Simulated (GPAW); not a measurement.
# 1T-PtSeTe monolayer: work function by functional and basis, part 2 of 2

How far do functional and basis move the work function of 1T-PtSeTe monolayer? Where a layer proves gapped, the work function hangs on where the smearing puts the Fermi level, and the band edges take its place.

GPAW 26.7.0; GPAW, PAW setups; layer in a repeated cell with vacuum, relaxation of atoms and in-plane cell (the session's first sound run).

So far, upper work function (eV): step 3 (the slab's potential, PBE, GPAW) 5.15; step 4 (RPBE) 5.06; step 5 (LDA) 5.42; step 6 (revPBE) 5.05; step 7 (GPAW, PAW setups) 5.40.

### Step 8. Self-consistent run: xc = "vdW-DF2"

Level of this step: GPAW, PAW setups; slab in vacuum (GPAW).

The same geometry under vdW-DF2, to see how far the functional moves the levels against the vacuum (the van der Waals functionals take revPBE setups).

File run.py:

```python
import json
import numpy as np
from ase import Atoms
from gpaw import GPAW, PW

slab = Atoms(
    ['Te', 'Pt', 'Se'],
    positions=[
        [1.94386, 1.12229, 8.00000],
        [-0.00000, -0.00000, 9.40123],
        [-0.00000, 2.24458, 10.69668]],
    cell=[[3.88772, 0.0, 0.0], [-1.94386, 3.36687, 0.0], [0.0, 0.0, 18.6967]],
    pbc=[True, True, False])

slab.calc = GPAW(mode=PW(400), xc='vdW-DF2', kpts={'size': (9, 9, 1), 'gamma': True},
                 occupations={'name': 'fermi-dirac', 'width': 0.05}, nbands='160%',
                 convergence={'density': 1e-05}, maxiter=200,
                 poissonsolver={'dipolelayer': 'xy'},
                 symmetry={'tolerance': 1e-3}, txt='slab.txt')
result = {}
energy = slab.get_potential_energy()
fermi = slab.calc.get_fermi_level()
v = slab.calc.get_electrostatic_potential().mean((0, 1)) - fermi
n = slab.calc.get_pseudo_density().mean((0, 1))
L = slab.cell[2, 2]
z = np.arange(len(v)) * L / len(v)
low, high = slab.positions[:, 2].min(), slab.positions[:, 2].max()
below, above = np.interp([low - 5.8, high + 5.8], z, v)
slopes = [np.interp(x, z, np.gradient(v, z)) for x in (low - 5.8, high + 5.8)]
eps = np.array([[slab.calc.get_eigenvalues(k, s) for k in range(len(slab.calc.get_ibz_k_points()))]
                for s in range(slab.calc.get_number_of_spins())]) - fermi
top, bottom = eps[eps < 0].max(), eps[eps > 0].min()
dipole = slab.get_dipole_moment()[2]
print(f'energy {energy:.4f} eV, Fermi level {fermi:.4f} eV, dipole {dipole:.5f} e A')
print(f'potential 5.8 A off the faces, from the Fermi level: lower {below:.4f} eV, upper {above:.4f} eV')
print(f'slope of the potential there: lower {slopes[0]:.5f}, upper {slopes[1]:.5f} eV/A')
print(f'nearest levels on the mesh: {top:.4f} and {bottom:.4f} eV')
print('magnetic moment', round(slab.get_magnetic_moment(), 3))
result.update(energy=energy, fermi=fermi, dipole=dipole, below=below, above=above, slopes=slopes, edges=[top, bottom],
              z=z.tolist(), v=v.tolist(), n=n.tolist(), positions=slab.positions.tolist(),
              forces=slab.get_forces(apply_constraint=False).tolist(), moments=slab.get_magnetic_moments().tolist())
json.dump(result, open('result.json', 'w'))
```

Launch:

```sh
$ OMP_NUM_THREADS=1 OPENBLAS_NUM_THREADS=1 python run.py
```

Log:

```text
energy -340.8393 eV, Fermi level -1.4627 eV, dipole -0.05885 e A
potential 5.8 A off the faces, from the Fermi level: lower 4.7521 eV, upper 5.5624 eV
slope of the potential there: lower -0.00030, upper 0.00003 eV/A
nearest levels on the mesh: -0.4572 and 0.4903 eV
magnetic moment 0.0
```

Elapsed: 41 s, on 1 thread of Arm Neoverse V1, shared host; peak memory 0.35 GiB.

This step gave:

| Quantity | Value |
| --- | --- |
| dipole along the normal | -0.05885 e·Å |
| levels nearest the Fermi level on the mesh | -0.4572, 0.4903 eV from the Fermi level |
| upper work function | 5.562 eV |
| lower work function | 4.752 eV |
| upper ionisation energy | 6.020 eV |

Electrostatic potential energy of an electron (without an applied field's), less the Fermi level, planar mean against z:

| z (Å) | electrostatic potential energy of an electron (without an applied field's), less the Fermi level, planar mean (eV) |
| --- | --- |
| 0.0 | 5.16 |
| 0.5 | 4.75 |
| 1.0 | 4.75 |
| 1.5 | 4.75 |
| 2.0 | 4.75 |
| 2.5 | 4.75 |
| 3.0 | 4.75 |
| 3.5 | 4.75 |
| 4.0 | 4.75 |
| 4.5 | 4.74 |
| 5.0 | 4.73 |
| 5.5 | 4.66 |
| 6.0 | 4.45 |
| 6.5 | 3.68 |
| 7.0 | 0.989 |
| 7.5 | -7.42 |
| 8.0 | -17.4 |
| 8.5 | -10.1 |
| 9.0 | -10.1 |
| 9.5 | -13.2 |
| 10.0 | -7.43 |
| 10.5 | -12.4 |
| 11.0 | -8.29 |
| 11.5 | 1.58 |
| 12.0 | 4.55 |
| 12.5 | 5.30 |
| 13.0 | 5.49 |
| 13.5 | 5.54 |
| 14.0 | 5.56 |
| 14.5 | 5.56 |
| 15.0 | 5.56 |
| 15.5 | 5.56 |
| 16.0 | 5.56 |
| 16.5 | 5.56 |
| 17.0 | 5.56 |
| 17.5 | 5.56 |
| 18.0 | 5.56 |
| 18.5 | 5.38 |

The highest filled level lies 0.457 eV under the Fermi level, so the ionisation energy from the upper face is 5.562 + 0.457 = 6.020 eV, against 5.643 eV in the base run.

### Step 9. Real-space grid: mode = "fd"

A real-space grid is a second complete basis, so it checks the plane-wave result.

run.py: that of step 8 with these lines changed.

```diff
@@ -3,3 +3,3 @@
 from ase import Atoms
-from gpaw import GPAW, PW
+from gpaw import GPAW
 
@@ -14,3 +14,3 @@
 
-slab.calc = GPAW(mode=PW(400), xc='vdW-DF2', kpts={'size': (9, 9, 1), 'gamma': True},
+slab.calc = GPAW(mode='fd', h=0.18, xc='PBE', kpts={'size': (9, 9, 1), 'gamma': True},
                  occupations={'name': 'fermi-dirac', 'width': 0.05}, nbands='160%',
```

Log:

```text
energy -14.1826 eV, Fermi level -4.7639 eV, dipole -0.05635 e A
potential 5.8 A off the faces, from the Fermi level: lower 4.3745 eV, upper 5.1532 eV
slope of the potential there: lower -0.00004, upper 0.00001 eV/A
nearest levels on the mesh: -0.4893 and 0.5221 eV
magnetic moment 0.0
```

The job ended after 97 s (1 thread; peak memory 0.5 GiB).

This step gave:

```yaml
dipole_along_the_normal: -0.05635 e·Å
levels_nearest_the_fermi_level_on_the_mesh: -0.4893, 0.5221 eV from the Fermi level
upper_work_function: 5.153 eV
lower_work_function: 4.375 eV
upper_ionisation_energy: 5.642 eV
```

Electrostatic potential energy of an electron (without an applied field's), less the Fermi level, planar mean against z:

| z (Å) | electrostatic potential energy of an electron (without an applied field's), less the Fermi level, planar mean (eV) |
| --- | --- |
| 0.0 | 4.76 |
| 0.5 | 4.37 |
| 1.0 | 4.37 |
| 1.5 | 4.37 |
| 2.0 | 4.37 |
| 2.5 | 4.37 |
| 3.0 | 4.37 |
| 3.5 | 4.37 |
| 4.0 | 4.37 |
| 4.5 | 4.37 |
| 5.0 | 4.36 |
| 5.5 | 4.31 |
| 6.0 | 4.13 |
| 6.5 | 3.45 |
| 7.0 | 0.906 |
| 7.5 | -7.40 |
| 8.0 | -17.3 |
| 8.5 | -9.94 |
| 9.0 | -9.81 |
| 9.5 | -13.0 |
| 10.0 | -7.22 |
| 10.5 | -12.4 |
| 11.0 | -8.33 |
| 11.5 | 1.45 |
| 12.0 | 4.27 |
| 12.5 | 4.94 |
| 13.0 | 5.10 |
| 13.5 | 5.14 |
| 14.0 | 5.15 |
| 14.5 | 5.15 |
| 15.0 | 5.15 |
| 15.5 | 5.15 |
| 16.0 | 5.15 |
| 16.5 | 5.15 |
| 17.0 | 5.15 |
| 17.5 | 5.15 |
| 18.0 | 5.15 |
| 18.5 | 5.15 |

The highest filled level lies 0.489 eV under the Fermi level, so the ionisation energy from the upper face is 5.153 + 0.489 = 5.642 eV, against 5.643 eV in the base run.

### Step 10. Atomic orbitals: mode = "lcao"

Atom-centred orbitals end a few angstrom from the surface, which tests how much the density's tail matters.

run.py: that of step 9 with these lines changed.

```diff
@@ -14,4 +14,4 @@
 
-slab.calc = GPAW(mode='fd', h=0.18, xc='PBE', kpts={'size': (9, 9, 1), 'gamma': True},
-                 occupations={'name': 'fermi-dirac', 'width': 0.05}, nbands='160%',
+slab.calc = GPAW(mode='lcao', basis='dzp', h=0.18, xc='PBE', kpts={'size': (9, 9, 1), 'gamma': True},
+                 occupations={'name': 'fermi-dirac', 'width': 0.05}, nbands='120%',
                  convergence={'density': 1e-05}, maxiter=200,
```

Log:

```text
energy -12.9649 eV, Fermi level -4.6492 eV, dipole -0.06695 e A
potential 5.8 A off the faces, from the Fermi level: lower 4.1867 eV, upper 5.1118 eV
slope of the potential there: lower 0.00000, upper 0.00000 eV/A
nearest levels on the mesh: -0.5061 and 0.5362 eV
magnetic moment 0.0
```

The job ended after 48 s (1 thread; peak memory 0.31 GiB).

Numbers from this step:

* dipole along the normal: -0.06695 e·Å
* levels nearest the Fermi level on the mesh: -0.5061, 0.5362 eV from the Fermi level
* upper work function: 5.112 eV
* lower work function: 4.187 eV
* upper ionisation energy: 5.618 eV

The highest filled level lies 0.506 eV under the Fermi level, so the ionisation energy from the upper face is 5.112 + 0.506 = 5.618 eV, against 5.643 eV in the base run.

### Step 11. Cost and result by level

Times are for 1 thread of Arm Neoverse V1, shared host. Results by setting:

| no. | run | upper ionisation energy (eV) | time | memory (GiB) |
| --- | --- | --- | --- | --- |
| 1 | pw | 5.643 | 32 s | 0.2 |
| 2 | RPBE | 5.560 | 34 s | 0.2 |
| 3 | LDA | 5.882 | 30 s | 0.2 |
| 4 | revPBE | 5.553 | 33 s | 0.2 |
| 5 | optPBE vdW | 5.869 | 43 s | 0.35 |
| 6 | vdW DF2 | 6.020 | 41 s | 0.35 |
| 7 | fd | 5.642 | 97 s | 0.5 |
| 8 | lcao | 5.618 | 48 s | 0.31 |

### Step 12. Side by side

Results and costs are gathered.

This step: comparison of work functions, dipole and cost (GPAW 26.7.0).

Ladder, by row:

| step | code | work function, upper (eV) | work function, lower (eV) | dipole (e Å) | wall time (s) | peak memory (GiB) | threads |
| --- | --- | --- | --- | --- | --- | --- | --- |
| pw | GPAW | 5.153 | 4.373 | -0.05668 | 32.36 | 0.2 | 1 |
| RPBE | GPAW | 5.056 | 4.263 | -0.05756 | 34.23 | 0.2 | 1 |
| LDA | GPAW | 5.415 | 4.645 | -0.05594 | 29.93 | 0.2 | 1 |
| revPBE | GPAW | 5.05 | 4.263 | -0.05716 | 33.05 | 0.2 | 1 |
| optPBE-vdW | GPAW | 5.401 | 4.604 | -0.05787 | 42.51 | 0.35 | 1 |
| vdW-DF2 | GPAW | 5.562 | 4.752 | -0.05885 | 41.3 | 0.35 | 1 |
| fd | GPAW | 5.153 | 4.375 | -0.05635 | 97.36 | 0.5 | 1 |
| lcao | GPAW | 5.112 | 4.187 | -0.06695 | 47.68 | 0.31 | 1 |

### Step 13. A changed run

One more run, with changed settings.

This step: GPAW, PAW setups; slab in vacuum (GPAW 26.7.0).

run.py: that of step 10 with these lines changed.

```diff
@@ -3,3 +3,3 @@
 from ase import Atoms
-from gpaw import GPAW
+from gpaw import GPAW, PW
 
@@ -14,5 +14,5 @@
 
-slab.calc = GPAW(mode='lcao', basis='dzp', h=0.18, xc='PBE', kpts={'size': (9, 9, 1), 'gamma': True},
-                 occupations={'name': 'fermi-dirac', 'width': 0.05}, nbands='120%',
-                 convergence={'density': 1e-05}, maxiter=200,
+slab.calc = GPAW(mode=PW(400), xc='PBE', kpts={'size': (1, 1, 1), 'gamma': True},
+                 occupations={'name': 'fermi-dirac', 'width': 0.05}, nbands='160%',
+                 convergence={'density': 1e-05}, maxiter=75,
                  poissonsolver={'dipolelayer': 'xy'},
```

Log:

```text
energy -7.3897 eV, Fermi level -1.1582 eV, dipole -0.07675 e A
potential 5.8 A off the faces, from the Fermi level: lower 4.6168 eV, upper 5.6747 eV
slope of the potential there: lower -0.00013, upper -0.00008 eV/A
nearest levels on the mesh: -1.1798 and 1.1822 eV
magnetic moment 0.0
```

The job ended after 4.8 s (1 thread; peak memory 0.17 GiB).

The run finished. A setting was moved off its sound value on purpose, so it serves as a test and not as the result.

The fault put into the input: one k-point (kpts = [1, 1]).

Side by side:

| quantity | this run | sound run | difference |
| --- | --- | --- | --- |
| dipole along the normal (e·Å) | -0.076747 | -0.056684 | -0.0201 |
| upper work function (eV) | 5.6747 | 5.1531 | 0.522 |
| lower work function (eV) | 4.6168 | 4.3727 | 0.244 |
| upper ionisation energy (eV) | 6.8545 | 5.6428 | 1.21 |

One result that differs is the dipole along the normal, -0.0767 e·Å against -0.0567 e·Å.

### Step 14. Summary of results

- work function, upper and lower face (Fermi level placed in the gap by the smearing): 5.153 and 4.373 eV
- ionisation energy from the upper face (highest filled level on the mesh): 5.64 eV
- electron affinity from the upper face (lowest empty Kohn-Sham level on the mesh): 4.63 eV
- dipole along the normal: -0.0567 e Å

In words: With plane waves and PBE the ionisation energy from the upper face is 5.64 eV and the Kohn-Sham electron affinity 4.63 eV. The two faces differ by 0.78 eV, the step that the slab's dipole makes (e p/(ε0 A) gives 0.78 eV), so the dipole layer is needed. The levels nearest the Fermi level on the mesh lie 1.01 eV apart, so the slab is gapped there: the smearing puts the Fermi level inside the gap, and from either face the ionisation energy is the work function plus 0.49 eV. Both are Kohn-Sham levels on the mesh, and semilocal gaps are too small, so the affinity tends to come out too large and the ionisation energy too small. Work functions of a gapped slab move with the place of the Fermi level in the gap; over the runs without a planted fault the highest filled level on the mesh lies 5.55 (revPBE) to 6.02 eV (vdW-DF2) under the upper vacuum level. With elements this heavy, spin-orbit coupling can move band edges by tenths of an eV. The relaxation of atoms and cell ran in a fully periodic cell without the dipole layer, so the atoms of this polar layer felt a small spurious field. The layer's cell and atoms come from the relaxation; spin-orbit coupling and temperature are left out.

[Logs are printed without paths, hosts, clocks, repeated set-up lines and the standing remarks that a program may print on its own settings, such as how far it seeks lower states.]

[Hosts, paths, dates, database ids (printed as entryN), source tags and the programs' standing remarks are cut or masked in the printed files.]
